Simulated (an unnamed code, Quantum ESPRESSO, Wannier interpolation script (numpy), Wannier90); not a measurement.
## Is honeycomb Sb sheet capped with H on both sides topological?

Do the filled bands of honeycomb Sb sheet capped with H on both sides carry a topological index?

Method: PBE, plane waves, spinors with spin–orbit coupling, in the unnamed code.

Report form: the programs' logs are mostly left out.

**1. Set-up**

The cell holds 4 atoms: 2 Sb and 2 H. Its edges and angles: a = 5.097 Å, b = 5.097 Å, c = 16.550 Å, α = 90.0°, β = 90.0°, γ = 120.0°. own sheet built from covalent radii, 13 A of vacuum; start for a relaxation. Vacuum lies along c.

 

**2. Coarse relaxation**

The built sheet is only a guess, so atoms and in-plane cell are relaxed first, cheaply: no spin–orbit coupling and a coarse mesh. The height of the cell is held.

Input file input.yaml:

```yaml
crystal:
  lattice:
    - [5.096572, 0.0, 0.0]
    - [-2.548286, 4.413761, 0.0]
    - [0.0, 0.0, 16.55]
  atoms:
    - { symbol: Sb, position: [0.33333333, 0.66666667, 0.50453172] }
    - { symbol: Sb, position: [0.66666667, 0.33333333, 0.49546828] }
    - { symbol: H, position: [0.33333333, 0.66666667, 0.60725076] }
    - { symbol: H, position: [0.66666667, 0.33333333, 0.39274924] }
kpoints:
  mp_grid: { grid: [4, 4, 1] }
scf:
  occupations: { method: fermi_dirac, width: 0.05 }
  max_iter: 100
hamiltonian:
  xc: pbe
relax:
  adjacent_minimum: "off"
  f_tol: 0.05
  max_steps: 40
  cell: { fix: [c, alpha, beta] }
```

Launch:

```
dft run input.yaml --threads 4 --pin off --max-ram 10240MiB --backend cpu --events-out ev --progress --plain --runs-dir out
```

Wall time 2 s (4 threads of Intel Xeon 6975P-C (Granite Rapids), shared host); peak memory 0.61 GiB; 6.4 s of CPU time.

The steps of the relaxation:

```
step  energy less that of the first step (eV)  largest force component (eV/Å)  pressure (GPa)  volume (Å³)
   1                                   0.0000                          0.8460            0.86       372.29
   2                                  -0.1112                          0.6444            0.09       387.30
   3                                  -0.1566                          0.1153            0.07       394.81
   4                                  -0.1601                          0.0117            0.02       399.77
  5*                                  -0.1632                          0.0107            0.02       399.77
```

Relaxation steps marked * repeat the geometry before them on a plane-wave basis chosen anew for their cell, so energy and pressure can jump there.

Forces are held to the 12 operations that the run works with; a distortion that breaks them can't arise in this run.

```
cell as run  before  after  change
      a (Å)   5.097  5.281  +3.6 %
      b (Å)   5.097  5.281  +3.6 %
```

The atoms that moved most (Å, along periodic axes as changes of fractional coordinates times the final cell, across vacuum about the mean position):

```
atom     dx     dy      dz  length
 Sb2  0.000  0.000   0.116   0.116
 Sb1  0.000  0.000  -0.116   0.116
  H3  0.000  0.000  -0.092   0.092
  H4  0.000  0.000   0.092   0.092
```

**3. Relaxation**

A finer mesh and a tighter force limit carry the relaxation on; a new start also renews the basis for the changed cell.

Input file input.yaml:

```yaml
crystal:
  lattice:
    - [5.2813260758, 0.0, 0.0]
    - [-2.6406630379, 4.5737625473, 0.0]
    - [0.0, 0.0, 16.55]
  atoms:
    - { symbol: Sb, position: [0.3333333333, 0.6666666667, 0.4975165676] }
    - { symbol: Sb, position: [0.6666666667, 0.3333333333, 0.5024834324] }
    - { symbol: H, position: [0.3333333333, 0.6666666667, 0.6016899531] }
    - { symbol: H, position: [0.6666666667, 0.3333333333, 0.3983100469] }
kpoints:
  mp_grid: { grid: [5, 5, 1] }
scf:
  occupations: { method: fermi_dirac, width: 0.05 }
  max_iter: 100
hamiltonian:
  xc: pbe
relax:
  adjacent_minimum: "off"
  f_tol: 0.01
  max_steps: 60
  cell: { fix: [c, alpha, beta] }
```

The job ended after 1.1 s (4 threads; peak memory 0.66 GiB; 3.3 s of CPU time).

Little changed from the start: no atom moved by 0.005 Å and no cell edge by 0.1 %.

**4. Self-consistent run, the unnamed code**

Spin–orbit coupling can change the order of the bands, so the run uses two-component states.

input.yaml, the sections that differ from step 3:

```yaml
kpoints:
  mp_grid: { grid: [5, 5, 1] }
  band_path:
    path:
      - [0.0, 0.0, 0.0]
      - [0.5, 0.0, 0.0]
      - [0.3333333333, 0.3333333333, 0.0]
      - [0.0, 0.0, 0.0]
    npoints: 15
scf:
  occupations: { method: fermi_dirac, width: 0.05 }
  n_extra_bands: 10
  max_iter: 120
magnetization:
  noncollinear: true
  spin_orbit: true
output:
  write_bands: true
  eigenvalues: true
checkpoint:
  write: ck
# crystal, hamiltonian: as in step 3
# relax: removed
```

It took 12 s on 4 threads; peak memory 1.5 GiB.

Numbers from this step:

```yaml
fermi_energy: -1.614 eV
gap_the_smaller_of_mesh_and_path: 0.424 eV
```

The run, held to time reversal, converged; its Fermi energy lies at -1.61 eV on this program's zero.

**5. Topological invariants**

The run restarts from the converged density, follows the filled states over planes of the zone, and reads parities where the symmetry of the state allows it.

input.yaml, the sections that differ from step 4:

```yaml
kpoints:
  mp_grid: { grid: [5, 5, 1] }
checkpoint:
  read: ck
output:
  topological_invariants: true
# crystal, scf, hamiltonian, magnetization: as in step 4
```

It took 8.7 s on 4 threads; peak memory 1.3 GiB; 31 s of CPU time.

Planes of the zone:

```
normal   place  result
    b3  centre   ν = 1
```

Odd-parity filled bands at the time-reversal-invariant points:

```
              k  odd bands
(0.0, 0.0, 0.0)         14
(0.0, 0.5, 0.0)         16
(0.5, 0.0, 0.0)         16
(0.5, 0.5, 0.0)         16
```

The Z₂ index is 1: the filled bands are those of a quantum spin Hall system, with protected edge states across the direct gap.

**6. What came out**

```yaml
direct_gap_between_filled_and_empty_bands: open
z_index_of_the_sheet: 1
```

In words: The Z₂ index is 1: the filled bands are those of a quantum spin Hall system, with protected edge states across the direct gap. Semilocal functionals can invert narrow gaps falsely.

[Logs and program files are shortened in this print: banners, set-up blocks, solver, clock and traceback lines can be left out without a mark of their own.]

[Logs are printed without paths, hosts, clocks, repeated set-up lines and the standing remarks that a program may print on its own settings, such as how far it seeks lower states.]

[Hosts, paths, dates, database ids (printed as entryN), source tags and the programs' standing remarks are cut or masked in the printed files.]

[Where a cell is said to come from a database of computed structures, the database is the Materials Project.]

[Lattice constants of own cells that a recipe calls measured were typed without a cited source.]

[This study's Quantum ESPRESSO runs used version 7.5.]
